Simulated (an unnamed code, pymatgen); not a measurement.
## KScF3, a series: K on site 2 exchanged with Sc on site 1

Space group P4/mmm (no. 123), a = 4.3103 Å, c = 4.3158 Å.

| site | atom | x | y | z |
| --- | --- | --- | --- | --- |
| 1a | Sc | 0 | 0 | 0 |
| 1d | K | 1/2 | 1/2 | 1/2 |
| 2f | F | 1/2 | 0 | 0 |
| 1b | F | 0 | 0 | 1/2 |

A made-up structure: cell and coordinates come from a PBE relaxation of a made-up starting structure.

Calculated pattern (pymatgen): kinematic powder X-ray diffraction, neutral independent atoms without anomalous dispersion, Lorentz-polarisation factor of an unpolarised beam without monochromator, no thermal factor.

Radiation: Fe Kα (mean) X-rays, λ = 1.93735 Å; lines of intensity 0.1 or more. Sites are counted in the order of the table. The series: K on site 2 exchanged with Sc on site 1. At x = 0.4 the mixed sites hold 0.6 Sc, 0.4 K (multiplicity 1); 0.6 K, 0.4 Sc (multiplicity 1), and the other members scale with x.

The cell is held, so positions stay and only intensities move (strongest line of each pattern = 100).

| 2θ (°) | hkl | x = 0 | 0.08 | 0.15 | 0.3 | 0.4 |
| --- | --- | --- | --- | --- | --- | --- |
| 25.94 | 001 | 8.8 | 8.3 | 8.0 | 7.2 | 6.7 |
| 25.98 | 100 | 17.5 | 16.6 | 15.9 | 14.4 | 13.4 |
| 37.04 | 101 | 100.0 | 100.0 | 100.0 | 100.0 | 100.0 |
| 37.06 | 110 | 49.9 | 49.9 | 49.9 | 49.9 | 49.9 |
| 45.80 | 111 | 38.2 | 39.2 | 40.0 | 41.9 | 43.1 |
| 53.35 | 002 | 40.2 | 40.2 | 40.2 | 40.2 | 40.2 |
| 53.42 | 200 | 80.1 | 80.1 | 80.1 | 80.1 | 80.1 |
| 60.27 | 102 | 3.0 | 2.8 | 2.7 | 2.3 | 2.1 |
| 60.32 | 201 | 3.0 | 2.8 | 2.6 | 2.3 | 2.1 |
| 60.33 | 210 | 3.0 | 2.8 | 2.6 | 2.3 | 2.1 |
| 66.74 | 112 | 17.0 | 17.0 | 17.0 | 17.0 | 17.0 |
| 66.78 | 211 | 33.9 | 33.9 | 33.9 | 33.9 | 33.9 |
| 78.88 | 202 | 45.1 | 45.1 | 45.1 | 45.1 | 45.1 |
| 78.94 | 220 | 22.5 | 22.5 | 22.5 | 22.5 | 22.5 |
| 84.65 | 003 | 0.2 | 0.2 | 0.2 | 0.2 | 0.2 |
| 84.73 | 212 | 2.0 | 1.9 | 1.8 | 1.5 | 1.3 |
| 84.77 | 221 | 1.0 | 0.9 | 0.9 | 0.8 | 0.7 |
| 84.78 | 300 | 0.5 | 0.5 | 0.4 | 0.4 | 0.3 |
| 90.45 | 103 | 8.0 | 8.0 | 8.0 | 8.0 | 8.0 |
| 90.56 | 301 | 8.0 | 8.0 | 8.0 | 8.0 | 8.0 |
| 90.58 | 310 | 8.0 | 8.0 | 8.0 | 8.0 | 8.0 |
| 96.25 | 113 | 3.1 | 3.3 | 3.4 | 3.6 | 3.8 |
| 96.37 | 311 | 6.3 | 6.5 | 6.7 | 7.2 | 7.5 |
| 102.19 | 222 | 26.6 | 26.6 | 26.6 | 26.6 | 26.6 |
| 108.11 | 203 | 0.7 | 0.6 | 0.6 | 0.5 | 0.4 |
| 108.19 | 302 | 0.7 | 0.6 | 0.6 | 0.5 | 0.4 |
| 108.25 | 320 | 0.7 | 0.6 | 0.6 | 0.5 | 0.4 |
| 114.32 | 213 | 14.0 | 14.0 | 14.0 | 14.0 | 14.0 |
| 114.40 | 312 | 14.0 | 14.0 | 14.0 | 14.0 | 14.0 |
| 114.45 | 321 | 14.0 | 14.0 | 14.0 | 14.0 | 14.0 |

Among lines that reach an intensity of 2 and stay in both lists, at x = 0.4 311 rises most in proportion (6.3 to 7.5) and 212 falls most (2.0 to 1.3). Each list is scaled to its own strongest line, so a change of that line moves all others; ratios of lines are what counts.

The contrast between K and Sc is 2 electrons for X-rays and 8.62 fm for neutrons (3.67 and 12.29 fm).

The same ends with neutrons of λ = 1.494 Å (isotropic B of 0.6 Å² (Sc), 0.73 Å² (K) and 0.71 Å² (F)), 2θ from 10° to 85°, the lines of either list (24 at most); a dash means under 0.1:

| 2θ (°) | hkl | x = 0 | 0.4 |
| --- | --- | --- | --- |
| 19.93 | 001 | 37.9 | 10.1 |
| 19.96 | 100 | 75.5 | 20.1 |
| 28.36 | 101 | 39.5 | 39.5 |
| 28.38 | 110 | 19.7 | 19.7 |
| 34.92 | 111 | 16.8 | 56.9 |
| 40.51 | 002 | 50.0 | 50.0 |
| 40.56 | 200 | 99.8 | 99.8 |
| 45.55 | 102 | 30.3 | 8.0 |
| 45.59 | 201 | 30.2 | 8.0 |
| 45.60 | 210 | 30.2 | 8.0 |
| 50.19 | 112 | 13.2 | 13.2 |
| 50.23 | 211 | 26.4 | 26.4 |
| 58.66 | 202 | 100.0 | 100.0 |
| 58.70 | 220 | 49.9 | 49.9 |
| 62.56 | 003 | 4.2 | 1.1 |
| 62.61 | 212 | 34.0 | 8.9 |
| 62.64 | 221 | 17.0 | 4.5 |
| 62.65 | 300 | 8.5 | 2.2 |
| 66.38 | 103 | 8.1 | 8.1 |
| 66.46 | 301 | 8.1 | 8.1 |
| 66.47 | 310 | 8.1 | 8.1 |
| 70.09 | 113 | 4.4 | 15.5 |
| 70.16 | 311 | 8.8 | 30.9 |
| 73.75 | 222 | 67.6 | 67.6 |

Wall times in the study that this comes from, which may hold more runs than are used here (KScF3), all on 4 threads of Arm Neoverse V1, shared host:

| program | run | level | atoms | k-mesh | cutoff | runs | wall time |
| --- | --- | --- | --- | --- | --- | --- | --- |
| pymatgen | X-ray powder pattern | – | – | – | – | 5 | 1.5 s each |
| pymatgen | neutron powder pattern | – | – | – | – | 2 | 1.6 s each |
| unnamed code | cell relaxation | PBE | 5 | 7×7×6 | 420 eV | 1 | 11 s |

[A formula made up here can match a known compound.]
